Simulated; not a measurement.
**The 1T-PtTe2 monolayer between two gates**

Wanted: Fermi level and gate voltage of the 1T-PtTe2 monolayer as it is charged.

Calculated with an electronic-structure code; plane-wave DFT, PBE-D3(BJ), built-in PAW, in the first sound run; inputs show where later runs differ.

## 1. The starting structure

The cell holds 3 atoms: 2 Te and 1 Pt. Cell: a = 4.020 Å, b = 4.020 Å, c = 35.848 Å, α = 90.0°, β = 90.0°, γ = 120.0°. Vacuum lies along c.

## 2. Relaxing the slab

The starting cell is a guess, so the in-plane lattice and the atoms are relaxed first, with the slab cut off from its images along the normal.

Contents of input.yaml:

```yaml
crystal:
  lattice:
    - [4.02, 0.0, 0.0]
    - [-2.01, 3.4814221232, 0.0]
    - [0.0, 0.0, 35.8483267746]
  atoms:
    - { symbol: Te, position: [0.6666666667, 0.3333333333, 0.4658515893] }
    - { symbol: Pt, position: [0.0, 0.0, 0.5] }
    - { symbol: Te, position: [0.3333333333, 0.6666666667, 0.5341484107] }
  periodic: [true, true, false]
kpoints:
  mp_grid: { grid: [12, 12, 1] }
hamiltonian:
  xc: pbe
  dispersion: d3bj
scf:
  occupations: { method: fermi_dirac, width: 0.05 }
  convergence: { dr2_threshold: 1.0e-09 }
relax:
  f_tol: 0.004
  max_steps: 90
  cell: {}
output:
  write_potential: true
  write_density: true
  volumetric_format: npy
```

Command:

```sh
> dft run input.yaml --threads 4 --pin off --max-ram 12288MiB --backend cpu --events-out ev --progress --plain --runs-dir out
```

Numbers of over 12 decimals in the logs are rounded to 6 here.

The log of the run:

```text
Warning: relax.cell: scf.convergence.dr2_threshold = 1e-9 eV is looser than the 1.93597299264e-10 eV advised for a relaxation that steers and ends on the stress (1e-10 eV for each atom of the cell: 3, times the square of relax.cell.stress_2d_tol = 0.05 N/m over 12.4 Å (the atoms' height at the walk's start and 5 Å past either face), 4.017e-2 GPa, over a crystal's default 0.05). What an SCF threshold leaves in a stress goes as its square root, and in the free energy as the threshold itself, and one threshold admits the most on a small cell: [figures from the program's tests cut] Set scf.convergence.dr2_threshold to 1.93597299264e-10 eV or tighter. [rest of the remark cut]
Engine: dft, aarch64-unknown-linux-gnu
Pseudopotentials: kind: paw
Pseudopotential: Te, paw, valence charge 16, recommended cutoff 420 eV (normal), Te.paw
Pseudopotential: Pt, paw, valence charge 18, recommended cutoff 420 eV (normal), Pt.paw
Functional definition: PBE
  parameter kappa = 0.804
  parameter beta = 0.066725
  exchange = pbe_x(kappa = kappa, mu = beta*pi^2/3)
  correlation = pbe_c(beta = beta)
Crystal: 3 atoms, lattice volume = 501.709 Å³
Basis set: ecut = 420 eV, 9863 PW (Γ), exchange–correlation on 54×54×480 points (8 copies of the dense FFT grid, shifted against one another)
Bands: 30, of which v1, the nominal top of the filled ones, is band 25 counted from 1 (24 counted from 0)
Symmetry: 12 space group operations
Space group: P-3m1 (ITA 164), of the structure as read, at distance tolerance 7.9e-5 Å
k-points: 19 of 144
Non-local potential: Te, projectors of the file, l = 0: 2, l = 1: 2, l = 2: 2, l = 3: 2
Non-local potential: Pt, projectors of the file, l = 0: 3, l = 1: 2, l = 2: 2, l = 3: 1
PAW form: soft (Blöchl's): semilocal exchange-correlation on the pseudo side does not see the compensation charge
PAW one-centre angular grid: Te, 590 points (default); XC on 64 Gauss nodes
PAW one-centre angular grid: Pt, 590 points (default); XC on 64 Gauss nodes
Initial density: superposition of atomic densities (neutral atoms: chi_scale 0, normalization atom), corrected by the library's trained network
Initial wavefunctions: pseudopotential atomic-orbital guess
Functional: x = pbe(κ = 0.804, μ = 0.219515), c = pbe(β = 0.066725)
SCF iter   1: F=—  HF=-26484.738647 eV  |F-HF|=—  |Δ(HF+E_count)|=         —  Δρ=1.19e-3  dr2=8.89e-3  ethr=1.77e-3  ⟨swp⟩=16.4  Hψ=4285  notcnv=0
preconditioner: auto → Resta (q_TF=auto, 1.858 Å⁻¹)  ε∞=1.8  [insulator: Δε(μ)=0.679 eV  Ē_g=8.804 eV  σ=0.050 eV  W_gap=1.00  n_scr=50 (ndim 8)  ℏωp=7.8 eV  f_vac=0.814  D(μ)=0.01/eV (n_scr^D=0)  ε∞_Penn≈1.8  vacuum switching on, ρ_ref=5.6e-3 e/Å³]
SCF iter   2: F=—  HF=-26484.732857 eV  |F-HF|=—  |Δ(HF+E_count)|=   5.79e-3  Δρ=5.15e-4  dr2=2.09e-3  ethr=1.78e-5  ⟨swp⟩=4.2  Hψ=1766  notcnv=0  defer=2
SCF iter   3: F=—  HF=-26484.733039 eV  |F-HF|=—  |Δ(HF+E_count)|=   1.83e-4  Δρ=3.62e-4  dr2=7.10e-4  ethr=4.18e-6  ⟨swp⟩=3.2  Hψ=1105  notcnv=0  defer=2
SCF iter   4: F=—  HF=-26484.733147 eV  |F-HF|=—  |Δ(HF+E_count)|=   1.07e-4  Δρ=1.53e-4  dr2=8.14e-5  ethr=1.42e-6  ⟨swp⟩=2.9  Hψ=911  notcnv=0  defer=2
SCF iter   5: F=—  HF=-26484.733214 eV  |F-HF|=—  |Δ(HF+E_count)|=   6.75e-5  Δρ=4.86e-5  dr2=9.72e-6  ethr=1.63e-7  ⟨swp⟩=3.4  Hψ=1102  notcnv=0  defer=2
SCF iter   6: F=—  HF=-26484.733225 eV  |F-HF|=—  |Δ(HF+E_count)|=   1.06e-5  Δρ=8.74e-6  dr2=2.67e-7  ethr=1.94e-8  ⟨swp⟩=3.1  Hψ=1097  notcnv=0  defer=2
SCF iter   7: F=—  HF=-26484.733286 eV  |F-HF|=—  |Δ(HF+E_count)|=   6.13e-5  Δρ=2.06e-6  dr2=2.25e-8  ethr=5.35e-10  ⟨swp⟩=3.9  Hψ=1435  notcnv=0  defer=2
SCF iter   8: F=-26484.733286 eV  HF=-26484.733286 eV  |F-HF|=1.19e-9  |Δ(HF+E_count)|=   9.50e-9  Δρ=3.93e-7  dr2=5.08e-10  ethr=2.00e-12  ⟨swp⟩=12.0  Hψ=5120  notcnv=0
SCF 1 converged in 8 iterations: F = -26484.733286 eV  dr2 = 5.08e-10
  greatest PAW one-centre occupation: 1.000 electrons in one spin orbital (limit 2), on the Pt atom at site 1 (counted from 0), in its partial waves of l = 0
relax step   1: F+E_penalty+E_count = -26484.73328590 eV  Δ(F+E_penalty+E_count) = +0.000e0 eV  max|allowed force component| = 1.957e0 eV/Å  Δτ_max = 0.0000 Å  P = +4.099 N/m  Ω = 501.709 Å³  fix = [c, alpha, beta]  reactions: c +0.000 N/m  (8 SCF iters, accepted)
Crystal: 3 atoms, lattice volume = 505.324 Å³
Basis set: ecut = 420 eV, 9947 PW (Γ), exchange–correlation on 54×54×480 points (8 copies of the dense FFT grid, shifted against one another)
Initial density: handed on by an earlier stage of this run
Initial wavefunctions: those handed on with the density
iter 1 solved again at ethr=1.29e-4 eV; its pass at ethr=3.10e-3 eV (dr2=6.46e-2 eV) is discarded
SCF iter   1: F=—  HF=-26485.014644 eV  |F-HF|=—  |Δ(HF+E_count)|=         —  Δρ=4.27e-3  dr2=6.68e-2  ethr=1.29e-4  ⟨swp⟩=2.3  Hψ=4298  notcnv=0
preconditioner: auto → Resta (q_TF=auto, 1.855 Å⁻¹)  ε∞=1.9  [insulator: Δε(μ)=0.721 eV  Ē_g=8.158 eV  σ=0.050 eV  W_gap=1.00  n_scr=50 (ndim 8)  ℏωp=7.7 eV  f_vac=0.803  D(μ)=0.00/eV (n_scr^D=0)  ε∞_Penn≈1.9  vacuum switching on, ρ_ref=4.8e-3 e/Å³]
SCF iter   2: F=—  HF=-26485.006110 eV  |F-HF|=—  |Δ(HF+E_count)|=   8.53e-3  Δρ=2.47e-3  dr2=2.19e-2  ethr=1.29e-4  ⟨swp⟩=4.5  Hψ=1354  notcnv=0
SCF iter   3: F=—  HF=-26485.007320 eV  |F-HF|=—  |Δ(HF+E_count)|=   1.21e-3  Δρ=1.55e-3  dr2=1.79e-2  ethr=4.39e-5  ⟨swp⟩=2.6  Hψ=842  notcnv=0
SCF iter   4: F=—  HF=-26485.005126 eV  |F-HF|=—  |Δ(HF+E_count)|=   2.19e-3  Δρ=4.31e-4  dr2=7.56e-4  ethr=3.59e-5  ⟨swp⟩=2.9  Hψ=1001  notcnv=0
SCF iter   5: F=—  HF=-26485.005137 eV  |F-HF|=—  |Δ(HF+E_count)|=   1.06e-5  Δρ=9.13e-5  dr2=3.16e-5  ethr=1.51e-6  ⟨swp⟩=3.0  Hψ=954  notcnv=0
SCF iter   6: F=—  HF=-26485.005181 eV  |F-HF|=—  |Δ(HF+E_count)|=   4.40e-5  Δρ=2.17e-5  dr2=2.86e-6  ethr=6.32e-8  ⟨swp⟩=3.4  Hψ=1173  notcnv=0
SCF iter   7: F=—  HF=-26485.005237 eV  |F-HF|=—  |Δ(HF+E_count)|=   5.60e-5  Δρ=4.54e-6  dr2=1.16e-7  ethr=5.71e-9  ⟨swp⟩=2.9  Hψ=945  notcnv=0
SCF iter   8: F=—  HF=-26485.005237 eV  |F-HF|=—  |Δ(HF+E_count)|=   5.71e-8  Δρ=1.02e-6  dr2=7.56e-9  ethr=2.31e-10  ⟨swp⟩=3.4  Hψ=1246  notcnv=0
SCF iter   9: F=-26485.005237 eV  HF=-26485.005237 eV  |F-HF|=1.02e-9  |Δ(HF+E_count)|=   4.61e-9  Δρ=1.13e-7  dr2=6.33e-11  ethr=2.00e-12  ⟨swp⟩=12.2  Hψ=4324  notcnv=0
SCF 2 converged in 9 iterations: F = -26485.005237 eV  dr2 = 6.33e-11
relax step   2: F+E_penalty+E_count = -26485.00523708 eV  Δ(F+E_penalty+E_count) = -2.720e-1 eV  max|allowed force component| = 4.614e-1 eV/Å  Δτ_max = 0.1979 Å  P = -2.300 N/m  Ω = 505.324 Å³  energy of the carried Pulay correction = -1.446e-4 eV  fix = [c, alpha, beta]  reactions: c -0.000 N/m  (9 SCF iters, accepted)
Crystal: 3 atoms, lattice volume = 502.929 Å³
Basis set: ecut = 420 eV, 9899 PW (Γ), exchange–correlation on 54×54×480 points (8 copies of the dense FFT grid, shifted against one another)
iter 1 solved again at ethr=9.85e-6 eV; its pass at ethr=3.10e-3 eV (dr2=4.93e-3 eV) is discarded
SCF iter   1: F=—  HF=-26485.031252 eV  |F-HF|=—  |Δ(HF+E_count)|=         —  Δρ=1.06e-3  dr2=4.28e-3  ethr=9.85e-6  ⟨swp⟩=3.7  Hψ=3745  notcnv=0
preconditioner: auto → Resta (q_TF=auto, 1.857 Å⁻¹)  ε∞=1.9  [insulator: Δε(μ)=0.840 eV  Ē_g=8.274 eV  σ=0.050 eV  W_gap=1.00  n_scr=50 (ndim 8)  ℏωp=7.8 eV  f_vac=0.807  D(μ)=0.00/eV (n_scr^D=0)  ε∞_Penn≈1.9  vacuum switching on, ρ_ref=5.0e-3 e/Å³]
SCF iter   2: F=—  HF=-26485.030692 eV  |F-HF|=—  |Δ(HF+E_count)|=   5.59e-4  Δρ=6.32e-4  dr2=1.59e-3  ethr=8.56e-6  ⟨swp⟩=3.6  Hψ=1122  notcnv=0
SCF iter   3: F=—  HF=-26485.030731 eV  |F-HF|=—  |Δ(HF+E_count)|=   3.84e-5  Δρ=4.20e-4  dr2=1.35e-3  ethr=3.18e-6  ⟨swp⟩=2.9  Hψ=980  notcnv=0
SCF iter   4: F=—  HF=-26485.030547 eV  |F-HF|=—  |Δ(HF+E_count)|=   1.84e-4  Δρ=9.22e-5  dr2=3.52e-5  ethr=2.69e-6  ⟨swp⟩=2.5  Hψ=836  notcnv=0
SCF iter   5: F=—  HF=-26485.030526 eV  |F-HF|=—  |Δ(HF+E_count)|=   2.05e-5  Δρ=2.44e-5  dr2=2.70e-6  ethr=7.04e-8  ⟨swp⟩=3.6  Hψ=1014  notcnv=0
SCF iter   6: F=—  HF=-26485.030595 eV  |F-HF|=—  |Δ(HF+E_count)|=   6.84e-5  Δρ=6.17e-6  dr2=2.91e-7  ethr=5.41e-9  ⟨swp⟩=3.5  Hψ=1233  notcnv=0
SCF iter   7: F=—  HF=-26485.030595 eV  |F-HF|=—  |Δ(HF+E_count)|=   5.74e-8  Δρ=1.04e-6  dr2=4.85e-9  ethr=5.83e-10  ⟨swp⟩=2.6  Hψ=879  notcnv=0
SCF iter   8: F=-26485.030595 eV  HF=-26485.030595 eV  |F-HF|=7.60e-10  |Δ(HF+E_count)|=   1.09e-8  Δρ=3.34e-7  dr2=9.08e-10  ethr=2.00e-12  ⟨swp⟩=12.7  Hψ=4493  notcnv=0
SCF 3 converged in 8 iterations: F = -26485.030595 eV  dr2 = 9.08e-10
relax step   3: F+E_penalty+E_count = -26485.03059487 eV  Δ(F+E_penalty+E_count) = -2.536e-2 eV  max|allowed force component| = 9.457e-2 eV/Å  Δτ_max = 0.0494 Å  P = -0.834 N/m  Ω = 502.929 Å³  energy of the carried Pulay correction = -4.893e-5 eV  fix = [c, alpha, beta]  reactions: c -0.000 N/m  (8 SCF iters, accepted)
[...]
relax step   4: F+E_penalty+E_count = -26485.04150011 eV  Δ(F+E_penalty+E_count) = -1.091e-2 eV  max|allowed force component| = 1.865e-2 eV/Å  Δτ_max = 0.0226 Å  P = -0.400 N/m  Ω = 495.456 Å³  energy of the carried Pulay correction = +2.525e-4 eV  fix = [c, alpha, beta]  reactions: c -0.000 N/m  (8 SCF iters, accepted)
[...]
relax step   5: F+E_penalty+E_count = -26485.04377892 eV  Δ(F+E_penalty+E_count) = -2.279e-3 eV  max|allowed force component| = 3.000e-3 eV/Å  Δτ_max = 0.0128 Å  P = +0.017 N/m  Ω = 490.131 Å³  energy of the carried Pulay correction = +4.701e-4 eV  fix = [c, alpha, beta]  reactions: c +0.000 N/m  (8 SCF iters, accepted)
Initial wavefunctions: pseudopotential atomic-orbital guess (no wavefunctions were taken with the density)
iter 1 solved again at ethr=1.76e-6 eV; its pass at ethr=3.10e-3 eV (dr2=8.82e-4 eV) is discarded
SCF iter   1: F=—  HF=-26485.043246 eV  |F-HF|=—  |Δ(HF+E_count)|=         —  Δρ=1.67e-5  dr2=2.29e-7  ethr=1.76e-6  ⟨swp⟩=6.1  Hψ=6264  notcnv=0
eigensolver tolerance schedule: the retry pair's looser diagonalisation over-reported the residual by 3844.30 of it (diagonalisation noise at an unbounded share of the residual, at the tolerance the schedule requests for it); recorded, not acted on — ethr = c·dr2/N_el stays at c = 1.0e-1
preconditioner: auto → Resta (q_TF=auto, 1.865 Å⁻¹)  ε∞=1.9  [insulator: Δε(μ)=0.664 eV  Ē_g=8.319 eV  σ=0.050 eV  W_gap=1.00  n_scr=50 (ndim 8)  ℏωp=7.9 eV  f_vac=0.804  D(μ)=0.00/eV (n_scr^D=0)  ε∞_Penn≈1.9  vacuum switching on, ρ_ref=5.0e-3 e/Å³]
SCF iter   2: F=—  HF=-26485.043322 eV  |F-HF|=—  |Δ(HF+E_count)|=   7.58e-5  Δρ=8.53e-6  dr2=1.43e-7  ethr=4.59e-10  ⟨swp⟩=4.8  Hψ=1814  notcnv=0
SCF iter   3: F=—  HF=-26485.043322 eV  |F-HF|=—  |Δ(HF+E_count)|=   6.08e-8  Δρ=5.69e-6  dr2=2.19e-7  ethr=2.86e-10  ⟨swp⟩=2.7  Hψ=1127  notcnv=0
SCF iter   4: F=—  HF=-26485.043322 eV  |F-HF|=—  |Δ(HF+E_count)|=   2.44e-8  Δρ=1.22e-6  dr2=2.48e-9  ethr=2.86e-10  ⟨swp⟩=2.7  Hψ=836  notcnv=0
SCF iter   5: F=-26485.043322 eV  HF=-26485.043322 eV  |F-HF|=3.06e-10  |Δ(HF+E_count)|=  9.31e-10  Δρ=2.09e-7  dr2=2.10e-10  ethr=2.00e-12  ⟨swp⟩=19.3  Hψ=5145  notcnv=0
SCF 6 converged in 5 iterations: F = -26485.043322 eV  dr2 = 2.10e-10
relax step   6: F+E_penalty+E_count = -26485.04332197 eV  Δ(F+E_penalty+E_count) = +4.570e-4 eV  max|allowed force component| = 3.048e-3 eV/Å  Δτ_max = 0.0000 Å  P = +0.017 N/m  Ω = 490.131 Å³  fix = [c, alpha, beta]  reactions: c +0.000 N/m  stress off target by 1.70e-2 N/m on what of the cell is left free  SCF on the basis re-selected at this cell (its energy is not comparable with the rows above)  (5 SCF iters)
basis re-selected at this cell: Δ(F+E_penalty+E_count) = +4.570e-4 eV, ΔP = -0.000 N/m vs the last step (what re-selecting the basis moved, of the pressure what is left beyond the Pulay correction that the steps carried, after the strain that the cell walked since its last selection, with what the two solves' SCF thresholds leave and, on support functions, any second-order correction that the steps lacked; it is no m [...]
SCF converged after 5 iterations
Free energy (F): -26485.043322 eV
Harris-Foulkes:  -26485.043322 eV  (|F-HF|=3.06e-10)
Internal energy: -26485.043235 eV  (E = F + TS)
E sigma→0 (E₀):  -26485.043279 eV
Entropy (-TS):   -0.000087 eV (-0.029 meV/atom)
Fermi energy:    -4.355871 eV
--- Per-component energies (eV) ---
  E_band       = -1594.111299
  E_kinetic    = 999.512064
  E_local      = -129292.608854  (includes V_loc(G=0)·N_el)
  E_nonlocal   = -421.731904
  E_hartree    = 64340.859921
  E_xc         = -510.630412
  E_vxc        = -511.419076  (∫ρ·V_xc dr)
  E_paw        = -18779.246840  (= ΣΔE_a)
  E_vpaw       = -1049.585152  (= ΣTr[D̂ρ^β])
  E_aug_tail   = -0.000156  (compensation charges beyond the density's cutoff)
  E_ewald      = 57179.839542
  E_disp       = -1.036596  (pairwise vdW)
  E_smearing   = -0.000087  (= −TS)
  E_closure    = -0.000000  (closes the sum)
  Σ components = -26485.043322   (vs F -26485.043322, Δ=0.00e0)
--- Forces (eV/Å), atoms counted from 1 ---
  atom   1  Te     0.00000000     0.00000000    -0.00304830
  atom   2  Pt     0.00000000     0.00000000     0.00000000
  atom   3  Te     0.00000000    -0.00000000     0.00304830
  max |Σ_I F_I| component: 5.78e-19 eV/Å
--- 2D stress c σ (N/m, compression-positive) ---
        0.016959      -0.000000       0.000000
        0.000000       0.016959       0.000000
        0.000000       0.000000       0.000000
  P = ½ c Tr σ = 0.0170 N/m
--- Band table (eV; the first three rows and the last of 19) ---
  k-point 0: bands = [... 21 lower, -6.7119, -5.4643, -4.6677, -4.6677, -2.3189, -2.3189, -0.9225, -0.6310, ... 1 higher]
  k-point 1: bands = [... 21 lower, -6.8418, -5.3464, -4.9376, -4.7300, -2.8685, -2.4392, -0.7213, -0.4291, ... 1 higher]
  k-point 2: bands = [... 21 lower, -7.1883, -5.4577, -5.0863, -4.9629, -3.7202, -2.6338, -0.3220, -0.1455, ... 1 higher]
  k-point 18: bands = [... 21 lower, -7.8485, -7.3054, -6.3943, -6.3943, -3.6767, -3.6767, -0.3636, 1.8187, ... 1 higher]
  the weakly bound empty levels are not read free of the cell's end (no_gap_told)
--- Relaxed structure (5 steps of the walk, 5 accepted, 1 SCFs on fresh bases) ---
  F+E_penalty+E_count = -26485.04332197 eV   max|allowed force component| = 3.048e-3 eV/Å   (the final SCF, on the basis selected at the relaxed cell)
  cell:  # Å, volume = 490.1308 Å³
    - [3.973345, 0, 0]
    - [-1.986672, 3.441018, 0]
    - [0, 0, 35.8483267746]
  atoms:
    - { symbol: Te, position: [0.666667, 0.333333, 0.460722] }
    - { symbol: Pt, position: [0, 0, 0.5] }
    - { symbol: Te, position: [0.333333, 0.666667, 0.539278] }
```

The job ended after 29 s (4 threads of Arm Neoverse V1, shared host; peak memory 0.91 GiB; 1.9 min of CPU time).

Step by step:

| step | energy less that of the first step (eV) | largest force component (eV/Å) | volume (Å³) |
| --- | --- | --- | --- |
| 1 | 0.0000 | 1.9573 | 501.71 |
| 2 | -0.2720 | 0.4614 | 505.32 |
| 3 | -0.2973 | 0.0946 | 502.93 |
| 4 | -0.3082 | 0.0187 | 495.46 |
| 5 | -0.3105 | 0.0030 | 490.13 |
| 6* | -0.3100 | 0.0030 | 490.13 |

Relaxation steps marked * repeat the geometry before them on a plane-wave basis chosen anew for their cell, so energy and pressure can jump there.

Forces are held to the 12 operations that the run works with; a distortion that breaks them can't arise in this run.

| cell as run | before | after | change |
| --- | --- | --- | --- |
| a (Å) | 4.020 | 3.973 | -1.2 % |
| b (Å) | 4.020 | 3.973 | -1.2 % |

The atoms that moved most (Å, along periodic axes as changes of fractional coordinates times the final cell, across vacuum about the mean position):

| atom | dx | dy | dz | length |
| --- | --- | --- | --- | --- |
| Te1 | 0.000 | 0.000 | -0.184 | 0.184 |
| Te3 | 0.000 | 0.000 | 0.184 | 0.184 |

The relaxed structure:

```xyz
3
Lattice="3.9733 0.0000 0.0000 -1.9867 3.4410 0.0000 0.0000 0.0000 35.8483" Properties=species:S:1:pos:R:3
Te    1.9867    1.1470   16.5161
Pt    0.0000    0.0000   17.9242
Te    0.0000    2.2940   19.3322
```

The lattice constant a goes from 4.020 to 3.973 Å.

[end of part 1 of 3]

[Logs are printed without paths, hosts, clocks, repeated set-up lines and the standing remarks that a program may print on its own settings, such as how far it seeks lower states.]

[Hosts, paths, dates, database ids (printed as entryN), source tags and the programs' standing remarks are cut or masked in the printed files.]

[Maps of the electrostatic potential energy from the program leave out the sawtooth potential of an applied field or a dipole correction, so their vacuum need not be flat; planar profiles and work functions include it.]
